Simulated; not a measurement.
**From PBEsol to G0W0: HfS2/HfS2 (1T bilayer)**

Wanted: the gap of HfS2/HfS2 (1T bilayer) with a many-body correction, and the time that it takes.

Calculated with an electronic-structure code; PBEsol, then G0W0 on it, plane waves, PAW.

## (1) The structure

The cell holds 6 atoms: 2 Hf and 4 S. Cell: a = 3.640 Å, b = 3.640 Å, c = 44.800 Å, α = 90.0°, β = 90.0°, γ = 120.0°. Regions: layer 1 (HfS2), 3 atoms (1 Hf and 2 S); layer 2 (HfS2), 3 atoms (1 Hf and 2 S). Vacuum lies along c.

The start is a generated structure, not a measured one. At the settings of the band run the largest force is still 0.08 eV/Å. Spin-orbit coupling is left out unless a step names it. The Coulomb interaction is cut off across the vacuum.

The logs state that the PAW files were generated under PBE.

## (2) Relaxation

The structure is relaxed first.

This step: DFT, PBEsol-D3(BJ), plane waves, PAW; PAW set soft_1.

input.yaml reads:

```yaml
crystal:
  lattice:
    - [3.64, 0.0, 0.0]
    - [-1.82, 3.1523324698, 0.0]
    - [0.0, 0.0, 44.8]
  atoms:
    - { symbol: Hf, position: [0.0, 0.0, 0.4341517857] }
    - { symbol: S, position: [0.3333333333, 0.6666666667, 0.4665178572] }
    - { symbol: S, position: [0.6666666667, 0.3333333333, 0.4017857142] }
    - { symbol: Hf, position: [0.3333333333, 0.6666666667, 0.5658482143] }
    - { symbol: S, position: [0.6666666667, 0.3333333333, 0.5982142858] }
    - { symbol: S, position: [0.0, 0.0, 0.5334821428] }
  periodic: [true, true, false]
kpoints:
  mp_grid: { grid: [6, 6, 1] }
hamiltonian:
  xc: pbesol
  dispersion: d3bj
  pseudopotentials: { kind: paw, paw: { folder: soft_1 }, xc_functional: pbe }
scf:
  occupations: { method: fermi_dirac, width: 0.02 }
relax:
  f_tol: 0.01
  max_steps: 100
  cell: {}
output:
  write_density: true
  write_potential: true
  elf: true
  volumetric_format: npy
```

Launch:

```
> dft run input.yaml --threads 8 --pin off --max-ram 17510MiB --backend cpu --events-out ev --progress --plain --runs-dir out
```

Numbers of over 12 decimals in the logs are rounded to 6 here.

The log of the run:

```text
Engine: dft, aarch64-unknown-linux-gnu
Pseudopotentials: kind: paw
Pseudopotential: Hf, paw, valence charge 26, recommended cutoff 420 eV (normal), soft_1/Hf.paw
Pseudopotential: S, paw, valence charge 6, recommended cutoff 420 eV (normal), soft_1/S.paw
Functional definition: PBEsol
  exchange = pbesol_x
  correlation = pbesol_c
Crystal: 6 atoms, lattice volume = 514.057 Å³
Basis set: ecut = 420 eV, 9893 PW (Γ), exchange–correlation on 50×50×600 points (8 copies of the dense FFT grid, shifted against one another)
Bands: 46, of which v1, the nominal top of the filled ones, is band 38 counted from 1 (37 counted from 0)
Symmetry: 12 space group operations
Space group: P-3m1 (ITA 164), of the structure as read, at distance tolerance 8.0e-5 Å
k-points: 7 of 36
Non-local potential: Hf, projectors of the file, l = 0: 3, l = 1: 2, l = 2: 2, l = 3: 3
Non-local potential: S, projectors of the file, l = 0: 2, l = 1: 2, l = 2: 1
PAW form: soft (Blöchl's): semilocal exchange-correlation on the pseudo side does not see the compensation charge
PAW frozen core: Hf, regenerated for the run's functional, and the local potential with it (the file was generated under x = pbe(κ = 0.804, μ = 0.219515), c = pbe(β = 0.066725))
PAW frozen core: S, regenerated for the run's functional, and the local potential with it (the file was generated under x = pbe(κ = 0.804, μ = 0.219515), c = pbe(β = 0.066725))
PAW one-centre angular grid: Hf, 590 points (default); XC on 64 Gauss nodes
PAW one-centre angular grid: S, 110 points (default); XC on 64 Gauss nodes
Initial density: superposition of atomic densities (neutral atoms: chi_scale 0, normalization atom)
Initial wavefunctions: pseudopotential atomic-orbital guess
Functional: x = pbesol(κ = 0.804, μ = 0.123457), c = pbesol(β = 0.046)
SCF iter   1: F=—  HF=-34749.696967 eV  |F-HF|=—  |Δ(HF+E_count)|=         —  Δρ=2.58e-2  dr2=5.41e0  ethr=3.10e-3  ⟨swp⟩=17.0  Hψ=2174  notcnv=0
preconditioner: auto → Resta (q_TF=auto, 1.984 Å⁻¹)  ε∞=2.2  [insulator: Δε(μ)=1.926 eV  Ē_g=11.445 eV  σ=0.020 eV  W_gap=1.00  n_scr=28 (ndim 8)  ℏωp=12.7 eV  f_vac=0.723  D(μ)=0.00/eV (n_scr^D=0)  ε∞_Penn≈2.2  vacuum switching on, ρ_ref=9.5e-3 e/Å³]
SCF iter   2: F=—  HF=-34748.154859 eV  |F-HF|=—  |Δ(HF+E_count)|=    1.54e0  Δρ=1.02e-2  dr2=6.22e-1  ethr=3.10e-3  ⟨swp⟩=4.4  Hψ=806  notcnv=0  defer=16
SCF iter   3: F=—  HF=-34748.036958 eV  |F-HF|=—  |Δ(HF+E_count)|=   1.18e-1  Δρ=5.09e-3  dr2=1.33e-1  ethr=8.18e-4  ⟨swp⟩=3.9  Hψ=729  notcnv=0  defer=16
SCF iter   4: F=—  HF=-34748.019349 eV  |F-HF|=—  |Δ(HF+E_count)|=   1.76e-2  Δρ=2.17e-3  dr2=1.42e-2  ethr=1.75e-4  ⟨swp⟩=4.0  Hψ=763  notcnv=0  defer=16
SCF iter   5: F=—  HF=-34748.021364 eV  |F-HF|=—  |Δ(HF+E_count)|=   2.02e-3  Δρ=4.16e-4  dr2=4.27e-3  ethr=1.87e-5  ⟨swp⟩=3.0  Hψ=689  notcnv=0  defer=16
SCF iter   6: F=—  HF=-34748.020678 eV  |F-HF|=—  |Δ(HF+E_count)|=   6.86e-4  Δρ=2.07e-4  dr2=1.09e-3  ethr=5.61e-6  ⟨swp⟩=3.1  Hψ=666  notcnv=0  defer=16
SCF iter   7: F=—  HF=-34748.020587 eV  |F-HF|=—  |Δ(HF+E_count)|=   9.08e-5  Δρ=1.15e-4  dr2=5.84e-5  ethr=1.43e-6  ⟨swp⟩=3.4  Hψ=596  notcnv=0  defer=16
SCF iter   8: F=—  HF=-34748.020567 eV  |F-HF|=—  |Δ(HF+E_count)|=   2.08e-5  Δρ=3.00e-5  dr2=5.23e-6  ethr=7.69e-8  ⟨swp⟩=3.3  Hψ=722  notcnv=0  defer=16
SCF iter   9: F=—  HF=-34748.020571 eV  |F-HF|=—  |Δ(HF+E_count)|=   4.10e-6  Δρ=1.13e-5  dr2=5.50e-7  ethr=6.88e-9  ⟨swp⟩=2.3  Hψ=576  notcnv=0  defer=16
SCF iter  10: F=—  HF=-34748.020572 eV  |F-HF|=—  |Δ(HF+E_count)|=   7.46e-7  Δρ=8.28e-6  dr2=2.46e-7  ethr=1.32e-10  ⟨swp⟩=16.3  Hψ=3631  notcnv=0
SCF iter  11: F=-34748.020572 eV  HF=-34748.020572 eV  |F-HF|=2.84e-9  |Δ(HF+E_count)|=   4.26e-8  Δρ=7.24e-7  dr2=1.83e-9  ethr=1.32e-10  ⟨swp⟩=12.0  Hψ=3232  notcnv=0
SCF 1 converged in 11 iterations: F = -34748.020572 eV  dr2 = 1.83e-9
  greatest PAW one-centre occupation: 0.998 electrons in one spin orbital (limit 2), on the Hf atom at site 3 (counted from 0), in its partial waves of l = 0
relax step   1: F+E_penalty+E_count = -34748.02057152 eV  Δ(F+E_penalty+E_count) = +0.000e0 eV  max|allowed force component| = 3.438e-1 eV/Å  Δτ_max = 0.0000 Å  P = -5.340 N/m  Ω = 514.057 Å³  fix = [c, alpha, beta]  reactions: c -0.000 N/m  (11 SCF iters, dr2 threshold 1.00e-7 eV, accepted)
[...]
relax step   2: F+E_penalty+E_count = -34748.07613460 eV  Δ(F+E_penalty+E_count) = -5.556e-2 eV  max|allowed force component| = 1.808e-1 eV/Å  Δτ_max = 0.1940 Å  P = +1.991 N/m  Ω = 489.672 Å³  energy of the carried Pulay correction = +1.494e-3 eV  fix = [c, alpha, beta]  reactions: c +0.000 N/m  (9 SCF iters, dr2 threshold 6.00e-7 eV, accepted)
[...]
relax step   3: F+E_penalty+E_count = -34748.09931925 eV  Δ(F+E_penalty+E_count) = -2.318e-2 eV  max|allowed force component| = 9.619e-2 eV/Å  Δτ_max = 0.1676 Å  P = +0.318 N/m  Ω = 493.937 Å³  energy of the carried Pulay correction = +1.228e-3 eV  fix = [c, alpha, beta]  reactions: c +0.000 N/m  (8 SCF iters, dr2 threshold 6.00e-7 eV, accepted)
[...]
relax step   4: F+E_penalty+E_count = -34748.10287612 eV  Δ(F+E_penalty+E_count) = -3.557e-3 eV  max|allowed force component| = 3.414e-2 eV/Å  Δτ_max = 0.0462 Å  P = -0.406 N/m  Ω = 495.623 Å³  energy of the carried Pulay correction = +1.123e-3 eV  fix = [c, alpha, beta]  reactions: c -0.000 N/m  (7 SCF iters, dr2 threshold 5.78e-7 eV, accepted)
[...]
relax step   5: F+E_penalty+E_count = -34748.10348614 eV  Δ(F+E_penalty+E_count) = -6.100e-4 eV  max|allowed force component| = 3.112e-3 eV/Å  Δτ_max = 0.0100 Å  P = -0.019 N/m  Ω = 494.581 Å³  energy of the carried Pulay correction = +1.188e-3 eV  fix = [c, alpha, beta]  reactions: c -0.000 N/m  (7 SCF iters, dr2 threshold 1.17e-7 eV, accepted)
[...]
relax step   6: F+E_penalty+E_count = -34748.10233561 eV  Δ(F+E_penalty+E_count) = +1.151e-3 eV  max|allowed force component| = 3.576e-3 eV/Å  Δτ_max = 0.0000 Å  P = -0.023 N/m  Ω = 494.581 Å³  fix = [c, alpha, beta]  reactions: c -0.000 N/m  stress off target by 2.29e-2 N/m on what of the cell is left free  SCF on the basis re-selected at this cell (its energy is not comparable with the rows above)  (8 SCF iters)
basis re-selected at this cell: Δ(F+E_penalty+E_count) = +1.151e-3 eV, ΔP = -0.004 N/m vs the last step (what re-selecting the basis moved, of the pressure what is left beyond the Pulay correction that the steps carried, after the strain that the cell walked since its last selection, with what the two solves' SCF thresholds leave and, on support functions, any second-order correction that the steps lacked; it is no measure of the basis error at this ecutwfc). The dense FFT grid was sized anew with the basis: this SCF ran on 24×24×300 points, the steps before it on 25×25×300, so part of this shift can come from that change (see relax.cell in the input reference). [rest of the remark cut]
WARN: The output density's exchange-correlation potential varies sharply where the density is thin. Do not read a vacuum level from v_tot or v_xc, or from such a field of the output density. On a cell that repeats whose density bears no net charge and no dipole along the vacuum's axis use v_es (v_loc + v_h of the components); under efield.dipole_correction with no amplitude use v_es + v_field, which holds any externa [...]
SCF converged after 8 iterations
Free energy (F): -34748.102336 eV
Harris-Foulkes:  -34748.102336 eV  (|F-HF|=1.89e-10)
Internal energy: -34748.102336 eV  (E = F + TS)
E sigma→0 (E₀):  -34748.102336 eV
Fermi energy:    -5.807008 eV
--- Per-component energies (eV) ---
  E_band       = -1573.285210
  E_kinetic    = 1236.299455
  E_local      = -383419.269133  (includes V_loc(G=0)·N_el)
  E_nonlocal   = 274.886553
  E_hartree    = 190669.677890
  E_xc         = -881.104673
  E_vxc        = -839.305590  (∫ρ·V_xc dr)
  E_paw        = -17523.445162  (= ΣΔE_a)
  E_vpaw       = -165.252143  (= ΣTr[D̂ρ^β])
  E_aug_tail   = 0.000174  (compensation charges beyond the density's cutoff)
  E_ewald      = 174893.621918
  E_disp       = -1.519266  (pairwise vdW)
  E_core_change = 2.749910  (= ΣΔE_core)
  E_smearing   = -0.000000  (= −TS)
  E_closure    = -0.000000  (closes the sum)
  Σ components = -34748.102336   (vs F -34748.102336, Δ=0.00e0)
--- Forces (eV/Å), atoms counted from 1 ---
  atom   1  Hf    -0.00000000     0.00000000     0.00145330
  atom   2  S     -0.00000000     0.00000000     0.00357573
  atom   3  S      0.00000000    -0.00000000    -0.00101757
  atom   4  Hf     0.00000000    -0.00000000    -0.00145330
  atom   5  S     -0.00000000     0.00000000     0.00101757
  atom   6  S      0.00000000    -0.00000000    -0.00357573
  max |Σ_I F_I| component: 3.08e-33 eV/Å
--- 2D stress c σ (N/m, compression-positive) ---
       -0.022926      -0.000000       0.000000
       -0.000000      -0.022926      -0.000000
        0.000000      -0.000000      -0.000000
  P = ½ c Tr σ = -0.0229 N/m
--- Band table (eV; the first three rows and the last of 7) ---
  k-point 0: bands = [... 34 lower, -6.3060, -6.3060, -6.2007, -6.2007, -4.3119, -4.3119, -4.2879, -4.2879, ... 4 higher]
  k-point 1: bands = [... 34 lower, -7.0606, -6.9539, -6.8288, -6.5077, -4.5382, -4.3805, -3.5021, -3.4287, ... 4 higher]
  k-point 2: bands = [... 34 lower, -7.4200, -7.3442, -7.2706, -7.1895, -5.1870, -4.8556, -2.5376, -2.4621, ... 4 higher]
  k-point 6: bands = [... 34 lower, -8.2954, -8.2633, -7.8632, -7.8632, -3.4939, -3.4939, -2.8262, -2.6648, ... 4 higher]
--- Relaxed structure (5 steps of the walk, 5 accepted, 1 SCFs on fresh bases) ---
  F+E_penalty+E_count = -34748.10233561 eV   max|allowed force component| = 3.576e-3 eV/Å   (the final SCF, on the basis selected at the relaxed cell)
  cell:  # Å, volume = 494.5814 Å³
    - [3.570381, 0.0, 0]
    - [-1.785190, 3.092041, 0]
    - [0, 0, 44.8]
  atoms:
    - { symbol: Hf, position: [4.566628459772647e-19, 9.133256919545368e-19, 0.435888] }
    - { symbol: S, position: [0.333333, 0.666667, 0.468252] }
    - { symbol: S, position: [0.666667, 0.333333, 0.403466] }
    - { symbol: Hf, position: [0.333333, 0.666667, 0.564112] }
    - { symbol: S, position: [0.666667, 0.333333, 0.596534] }
    - { symbol: S, position: [-4.559799202479474e-19, -9.11959840495905e-19, 0.531748] }
```

The job ended after 14 s (8 threads of Arm Neoverse V1, shared host; peak memory 1.1 GiB; 1.7 min of CPU time).

The steps of the relaxation:

| step | energy less that of the first step (eV) | largest force component (eV/Å) | volume (Å³) |
| --- | --- | --- | --- |
| 1 | 0.0000 | 0.3438 | 514.06 |
| 2 | -0.0556 | 0.1808 | 489.67 |
| 3 | -0.0787 | 0.0962 | 493.94 |
| 4 | -0.0823 | 0.0341 | 495.62 |
| 5 | -0.0829 | 0.0031 | 494.58 |
| 6* | -0.0818 | 0.0036 | 494.58 |

Relaxation steps marked * repeat the geometry before them on a plane-wave basis chosen anew for their cell, so energy and pressure can jump there.

Forces are held to the 12 operations that the run works with; a distortion that breaks them can't arise in this run.

| cell as run | before | after | change |
| --- | --- | --- | --- |
| a (Å) | 3.640 | 3.570 | -1.9 % |
| b (Å) | 3.640 | 3.570 | -1.9 % |

The atoms that moved most (Å, along periodic axes as changes of fractional coordinates times the final cell, across vacuum about the mean position):

| atom | dx | dy | dz | length |
| --- | --- | --- | --- | --- |
| Hf4 | 0.000 | 0.000 | -0.078 | 0.078 |
| Hf1 | 0.000 | 0.000 | 0.078 | 0.078 |
| S2 | 0.000 | 0.000 | 0.078 | 0.078 |
| S6 | 0.000 | 0.000 | -0.078 | 0.078 |
| S3 | 0.000 | 0.000 | 0.075 | 0.075 |
| S5 | 0.000 | 0.000 | -0.075 | 0.075 |

Final coordinates:

```xyz
6
Lattice="3.5704 0.0000 0.0000 -1.7852 3.0920 0.0000 0.0000 0.0000 44.8000" Properties=species:S:1:pos:R:3
Hf    0.0000    0.0000   19.5278
S     0.0000    2.0614   20.9777
S     1.7852    1.0307   18.0753
Hf    0.0000    2.0614   25.2722
S     1.7852    1.0307   26.7247
S     0.0000    0.0000   23.8223
```

The program's warnings for this run: xc potential rough in thin density.

## (3) Bands along the symmetry lines

Levels along a band path and on the mesh show where this functional puts the band edges.

This step: DFT, PBEsol, plane waves, PAW; PAW set soft_1.

The cell differs from the one that the last finished run ended in (c 44.800 → 40.500 Å).

input.yaml reads:

```yaml
crystal:
  lattice:
    - [3.5703808784, 0.0, 0.0]
    - [-1.7851904392, 3.0920405419, 0.0]
    - [0.0, 0.0, 40.5]
  atoms:
    - { symbol: Hf, position: [0.0, 0.0, 0.4290814333] }
    - { symbol: S, position: [0.3333333333, 0.6666666667, 0.4648810298] }
    - { symbol: S, position: [0.6666666667, 0.3333333333, 0.393216192] }
    - { symbol: Hf, position: [0.3333333333, 0.6666666667, 0.5709185667] }
    - { symbol: S, position: [0.6666666667, 0.3333333333, 0.606783808] }
    - { symbol: S, position: [0.0, 0.0, 0.5351189702] }
  periodic: [true, true, false]
kpoints:
  mp_grid: { grid: [6, 6, 1] }
  band_path:
    path:
      - [0, 0, 0]
      - [0.5, 0, 0]
      - [0.3333333333333, 0.3333333333333, 0]
      - [0, 0, 0]
    npoints: 10
hamiltonian:
  xc: pbesol
  pseudopotentials: { kind: paw, paw: { folder: soft_1 }, xc_functional: pbe }
scf:
  occupations: { method: fermi_dirac, width: 0.02 }
  n_extra_bands: 6
output:
  eigenvalues: true
  forces: true
  stress: true
  write_density: true
  write_potential: true
  elf: true
  volumetric_format: npy
```

The log of the run:

```text
[...]
Crystal: 6 atoms, lattice volume = 447.110 Å³
Basis set: ecut = 420 eV, 8637 PW (Γ), exchange–correlation on 48×48×576 points (8 copies of the dense FFT grid, shifted against one another)
Bands: 44, of which v1, the nominal top of the filled ones, is band 38 counted from 1 (37 counted from 0)
Symmetry: 12 space group operations
[...]
k-points: 7 of 36
[...]
SCF iter   1: F=—  HF=-34748.150851 eV  |F-HF|=—  |Δ(HF+E_count)|=         —  Δρ=2.71e-2  dr2=4.90e0  ethr=3.10e-3  ⟨swp⟩=14.3  Hψ=2068  notcnv=0
[...]
SCF iter  10: F=-34746.583095 eV  HF=-34746.583095 eV  |F-HF|=8.50e-9  |Δ(HF+E_count)|=   9.80e-8  Δρ=2.14e-6  dr2=2.65e-8  ethr=1.32e-10  ⟨swp⟩=29.3  Hψ=4091  notcnv=0
SCF 1 converged in 10 iterations: F = -34746.583095 eV  dr2 = 2.65e-8
[...]
NSCF: frozen V_eff on 31 k-points
[...]
SCF converged after 10 iterations
Free energy (F): -34746.583095 eV
[...]
Internal energy: -34746.583095 eV  (E = F + TS)
E sigma→0 (E₀):  -34746.583095 eV
Fermi energy:    -5.807374 eV
[...]
--- Forces (eV/Å), atoms counted from 1 ---
  atom   1  Hf     0.00000000     0.00000000    -0.07655516
  atom   2  S      0.00000000     0.00000000    -0.02835292
  atom   3  S      0.00000000    -0.00000000    -0.05797726
  atom   4  Hf    -0.00000000    -0.00000000     0.07655516
  atom   5  S      0.00000000     0.00000000     0.05797726
  atom   6  S      0.00000000    -0.00000000     0.02835292
  max |Σ_I F_I| component: 1.45e-18 eV/Å
--- 2D stress c σ (N/m, compression-positive) ---
        2.231118       0.000000       0.000000
        0.000000       2.231118       0.000000
        0.000000       0.000000       0.000000
  P = ½ c Tr σ = 2.2311 N/m
--- Band table (eV; the first three rows and the last of 7) ---
  k-point 0: bands = [... 34 lower, -6.3063, -6.3063, -6.2011, -6.2011, -4.3123, -4.3123, -4.2882, -4.2882, ... 2 higher]
  k-point 1: bands = [... 34 lower, -7.0609, -6.9543, -6.8292, -6.5080, -4.5386, -4.3809, -3.5024, -3.4290, ... 2 higher]
  k-point 2: bands = [... 34 lower, -7.4203, -7.3445, -7.2710, -7.1899, -5.1873, -4.8560, -2.5379, -2.4625, ... 2 higher]
  k-point 6: bands = [... 34 lower, -8.2958, -8.2636, -7.8636, -7.8636, -3.4943, -3.4943, -2.8266, -2.6652, ... 2 higher]
```

The job ended after 4.9 s (8 threads; peak memory 1.2 GiB; 35 s of CPU time).

Reading the cycles: dr2 is the Hartree energy of the density residual (eV), the measure of convergence; HF is the Harris–Foulkes estimate of the energy, which meets the free energy F at convergence.

Numbers from this step:

```
filled bands                    : 38
gap                             : 0.7954 eV
valence top at                  : Γ
conduction bottom at            : M
least direct gap                : 1.845 eV
cell height                     : 40.5 Å
thickness between outer atoms   : 8.649 Å
ionisation potential (top face) : 6.201 eV
electron affinity (top face)    : 5.406 eV
```

Over mesh and path the gap is 0.795 eV, from k = Γ to k = (0.500, 0.000, 0.000). The least direct gap found is 1.845 eV, at k = (0.500, 0.000, 0.000). The program's warnings for this run: xc potential rough in thin density.

The electronic bands at the labelled points (eV, zero at the top of the highest nominally filled band):

| point | band 35 | band 36 | band 37 | band 38 | band 39 | band 40 | band 41 | band 42 |
| --- | --- | --- | --- | --- | --- | --- | --- | --- |
| Γ | -0.11 | -0.11 | 0.00 | 0.00 | 1.89 | 1.89 | 1.91 | 1.91 |
| halfway | -1.08 | -0.94 | -0.77 | -0.60 | 1.31 | 1.57 | 3.23 | 3.31 |
| M | -1.58 | -1.34 | -1.23 | -1.05 | 0.80 | 1.15 | 4.16 | 4.17 |
| halfway | -2.04 | -1.93 | -1.77 | -1.32 | 1.72 | 2.06 | 3.82 | 3.87 |
| K | -2.09 | -2.06 | -1.66 | -1.66 | 2.71 | 2.71 | 3.37 | 3.54 |
| halfway | -1.85 | -1.66 | -0.74 | -0.68 | 2.15 | 2.23 | 2.40 | 2.69 |
| Γ | -0.11 | -0.11 | 0.00 | 0.00 | 1.89 | 1.89 | 1.91 | 1.91 |

Electrostatic potential energy in the ca plane at fractional y = 0.000, with atoms of Hf and S within 0.2 Å of it. With pseudopotentials it is smooth inside the atoms' cores, unlike the true potential.

Ten even steps from '0' (-40 eV) to '9' (0 eV), each cell a mean:
```
99999999999999999999861010168999982000488999
99999999999999999999874101478999996323788889
99999999999999999999887656788999999888777788
99999999999999999998888888888899999998765677
99999999999999999998788888887899999998755677
99999999999999999998888777888899999988766778
99999999999999999999886434688999998656787888
99999999999999999999872000268999984001688899
99999999999999999999861131058999972000389999
```
Columns run along c (16.0 Å, from fractional 0.21 to 0.61 of the cell; values clipped at the 3rd and 97th percentile), rows up along a (3.6 Å). Atoms in or near the plane, at fractional coordinates: Hf at (0.43, 0.00), S at (0.54, 0.00).

Valence density in the ca plane at fractional y = 0.000, with atoms of Hf and S within 0.2 Å of it. It is the smooth field of the valence electrons, not physical close to the nuclei.

Values in e/Å³, 5 rows by 16 columns, each cell a mean:
```
 0  0  0  0  0  0  0  0  9  6  0  0  1  1  0  0
 0  0  0  0  0  0  0  0  0  0  0  0  0  0  0  0
 0  0  0  0  0  0  0  0  0  0  0  0  0  0  0  0
 0  0  0  0  0  0  0  0  1  1  0  0  0  1  0  0
 0  0  0  0  0  0  0  0 16 10  0  0  1  1  0  0
```
Columns run along c (16.0 Å, from fractional 0.21 to 0.61 of the cell), rows up along a (3.6 Å). Atoms in or near the plane, at fractional coordinates: Hf at (0.43, 0.00), S at (0.54, 0.00).

(Continued in part 2 of 2.)

[Paths, hosts, dates, memory and timing lines, banners, echoed tables and standing remarks are left out of the program output.]

[Logs are printed without paths, hosts, clocks, repeated set-up lines and the standing remarks that a program may print on its own settings, such as how far it seeks lower states.]

[Runs of the session that timed out or met a known fault of the program may be left out.]

[Cells called generated may have been cut or substituted from an entry of the Crystallography Open Database or the Materials Project.]

[Hosts, paths, dates, database ids (printed as entryN), source tags and the programs' standing remarks are cut or masked in the printed files.]
